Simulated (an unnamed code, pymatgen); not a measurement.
# Powder pattern of KCd2P3Pb2

```
sample
1.0
    4.4278725500     0.0000000000     0.0000000000
   -2.2139362800     3.8346501200     0.0000000000
    0.0000000000     0.0000000000    40.9350883000
Pb Cd K P
6 6 3 9
Direct
0.00000000 0.00000000 0.70171000
0.33333333 0.66666667 0.96496000
0.66666667 0.33333333 0.03504000
0.00000000 0.00000000 0.29829000
0.33333333 0.66666667 0.36838000
0.66666667 0.33333333 0.63162000
0.00000000 0.00000000 0.89833000
0.33333333 0.66666667 0.76834000
0.66666667 0.33333333 0.23166000
0.00000000 0.00000000 0.10167000
0.33333333 0.66666667 0.56500000
0.66666667 0.33333333 0.43500000
0.66666667 0.33333333 0.83333333
0.33333333 0.66666667 0.16666667
0.00000000 0.00000000 0.50000000
0.00000000 0.00000000 0.00000000
0.00000000 0.00000000 0.77528000
0.33333333 0.66666667 0.89139000
0.66666667 0.33333333 0.33333333
0.66666667 0.33333333 0.10861000
0.00000000 0.00000000 0.22472000
0.33333333 0.66666667 0.66666667
0.33333333 0.66666667 0.44194000
0.66666667 0.33333333 0.55806000
```

A made-up structure: cell and coordinates come from a PBE relaxation of a made-up starting structure.

Q: Which lines appear with X-rays of λ = 1.2398 Å between 5° and 45°, and how strong are they (lines of intensity 0.1 or more; isotropic B of 0.75 Å² (Pb), 0.73 Å² (Cd), 1.1 Å² (K) and 1.33 Å² (P))?

| 2θ (°) | d (Å) | I | hkl |
| --- | --- | --- | --- |
| 5.208 | 13.6450 | 71.5 | 003 |
| 10.426 | 6.8225 | 0.8 | 006 |
| 15.667 | 4.5483 | 1.6 | 009 |
| 18.688 | 3.8179 | 1.5 | 101 |
| 18.933 | 3.7691 | 21.7 | 012 |
| 19.882 | 3.5908 | 1.7 | 104 |
| 20.566 | 3.4726 | 100.0 | 015 |
| 20.940 | 3.4113 | 6.0 | 0 0 12 |
| 22.292 | 3.2067 | 11.4 | 107 |
| 23.310 | 3.0686 | 3.3 | 018 |
| 25.595 | 2.7985 | 78.8 | 1 0 10 |
| 26.259 | 2.7290 | 22.9 | 0 0 15 |
| 29.516 | 2.4335 | 6.0 | 1 0 13 |
| 30.925 | 2.3251 | 0.7 | 0 1 14 |
| 32.520 | 2.2139 | 47.4 | 110 |
| 32.958 | 2.1854 | 7.0 | 113 |
| 33.868 | 2.1282 | 0.5 | 1 0 16 |
| 34.240 | 2.1058 | 0.2 | 116 |
| 35.394 | 2.0392 | 8.0 | 0 1 17 |
| 36.288 | 1.9906 | 0.7 | 119 |
| 37.086 | 1.9493 | 0.2 | 0 0 21 |
| 37.770 | 1.9152 | 0.2 | 021 |
| 37.898 | 1.9090 | 3.5 | 202 |
| 38.409 | 1.8845 | 0.2 | 024 |
| 38.788 | 1.8668 | 17.6 | 205 |
| 38.999 | 1.8571 | 7.0 | 1 1 12 |
| 39.784 | 1.8219 | 2.5 | 027 |
| 40.158 | 1.8056 | 17.2 | 0 1 20 |
| 40.396 | 1.7954 | 0.9 | 208 |
| 41.835 | 1.7363 | 18.4 | 0 2 10 |
| 42.268 | 1.7193 | 33.4 | 1 1 15 |
| 43.469 | 1.6740 | 2.1 | 1 0 22 |
| 44.486 | 1.6376 | 1.8 | 0 2 13 |

The strongest lines are 015 at 20.57°, 1 0 10 at 25.59° and 003 at 5.21°. These are simulated lines (pymatgen; kinematic powder X-ray diffraction, neutral independent atoms without anomalous dispersion, Lorentz-polarisation factor of an unpolarised beam without monochromator). In this Laue class inequivalent planes fall at the same angle; a line is named by one strong member, which may differ between radiations.

Intensity goes as |F|² × multiplicity × Lorentz-polarisation factor, with F = Σ f exp(−B s²) × Σ exp 2πi(hx + ky + lz) over the elements, s = sin θ/λ (f in electrons):

| hkl | s (Å⁻¹) | Pb: f·T × phase sum | Cd: f·T × phase sum | K: f·T × phase sum | P: f·T × phase sum | abs F | m | LP | I |
| --- | --- | --- | --- | --- | --- | --- | --- | --- | --- |
| 015 | 0.144 | 73.00 × (-5.99) | 41.65 × (-5.99) | 15.09 × (-3.00) | 11.48 × (7.28) | 648.6 | 6 | 59.9 | 100.0 |
| 018 | 0.163 | 71.17 × (-4.53) | 40.37 × (2.33) | 14.42 × (3.00) | 10.88 × (4.77) | 133.5 | 6 | 46.1 | 3.3 |
| 104 | 0.139 | 73.45 × (2.10) | 41.97 × (-5.00) | 15.26 × (3.00) | 11.64 × (7.83) | 81.3 | 6 | 64.2 | 1.7 |

For 015, |F| is 78 % of what all atoms in phase would give; for 104 it is 10 %.

Run times and hardware (KCd2P3Pb2), all on 4 threads of Arm Neoverse V2, shared host:

| program | run | level | atoms | k-mesh | cutoff | wall time |
| --- | --- | --- | --- | --- | --- | --- |
| pymatgen | X-ray powder pattern | – | – | – | – | 1.4 s |
| unnamed code | cell relaxation | PBE | 8 | 7×7×7 | 420 eV | 47 s |

[Logs are printed without paths, hosts, clocks, repeated set-up lines and the standing remarks that a program may print on its own settings, such as how far it seeks lower states.]

[A formula made up here can match a known compound.]
